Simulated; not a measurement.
Records of electronic-structure calculations.

```xyz
14
Lattice="2.751 0.000 0.000 0.000 8.252 0.000 0.000 0.000 25.428" Properties=species:S:1:pos:R:3 subject="Simulated STM of Pd(221)" method="plane-wave DFT, PBE, built-in PAW; Tersoff-Hamann images (and 1 further level or step)" program="unnamed code" settings_of_one_run="cutoff 420 eV, 22×8×1 k-mesh, Fermi-Dirac occupations, smearing width 0.05 eV, surface Pd(221), biases (-0.2, -0.7, -1.5, 0.2, 0.7, 1.5) V, heights (2.5, 4) Å, PAW set soft 2" cost="4 runs, 22 min in all on 4 threads of Arm Neoverse V1, shared host (the runs of this entry)" notes="The program’s warnings: xc potential rough in thin density. The in-plane cell was held at the value typed in, not relaxed. Spin-orbit coupling is left out, which matters for the bands of elements this heavy." work_function="5.02 eV" filled_states_sample_bias_minus_0p2_v_setpoint_the_mean_density_at_2p5_a="corrugation 1.3 Å, highest over Pd" filled_states_sample_bias_minus_0p2_v_setpoint_the_mean_density_at_4_a="corrugation 0.93 Å, highest over Pd" filled_states_sample_bias_minus_0p7_v_setpoint_the_mean_density_at_2p5_a="corrugation 1.3 Å, highest over Pd" filled_states_sample_bias_minus_0p7_v_setpoint_the_mean_density_at_4_a="corrugation 0.92 Å, highest over Pd" filled_states_sample_bias_minus_1p5_v_setpoint_the_mean_density_at_2p5_a="corrugation 1.2 Å, highest over Pd" filled_states_sample_bias_minus_1p5_v_setpoint_the_mean_density_at_4_a="corrugation 0.88 Å, highest over Pd" empty_states_sample_bias_plus_0p2_v_setpoint_the_mean_density_at_2p5_a="corrugation 1.2 Å, highest over Pd" empty_states_sample_bias_plus_0p2_v_setpoint_the_mean_density_at_4_a="corrugation 0.88 Å, highest over Pd" empty_states_sample_bias_plus_0p7_v_setpoint_the_mean_density_at_2p5_a="corrugation 1.4 Å, highest over Pd" empty_states_sample_bias_plus_0p7_v_setpoint_the_mean_density_at_4_a="corrugation 1.1 Å, highest over Pd" empty_states_sample_bias_plus_1p5_v_setpoint_the_mean_density_at_2p5_a="corrugation 1.2 Å, highest over Pd" empty_states_sample_bias_plus_1p5_v_setpoint_the_mean_density_at_4_a="corrugation 0.82 Å, highest over Pd"
Pd    1.375    6.877    8.500
Pd    0.000    0.917    9.148
Pd    1.375    3.209    9.797
Pd    0.000    5.501   10.445
Pd    1.375    7.797   11.155
Pd    0.000    1.865   11.813
Pd    1.375    4.183   12.451
Pd    0.000    6.447   13.163
Pd    1.375    0.495   13.795
Pd    0.000    2.825   14.433
Pd    1.375    5.149   15.188
Pd    0.000    7.407   15.841
Pd    1.375    1.406   16.441
Pd    0.000    3.683   17.030
```

[Logs are printed without paths, hosts, clocks, repeated set-up lines and the standing remarks that a program may print on its own settings, such as how far it seeks lower states.]

[Hosts, paths, dates, database ids (printed as entryN), source tags and the programs' standing remarks are cut or masked in the printed files.]
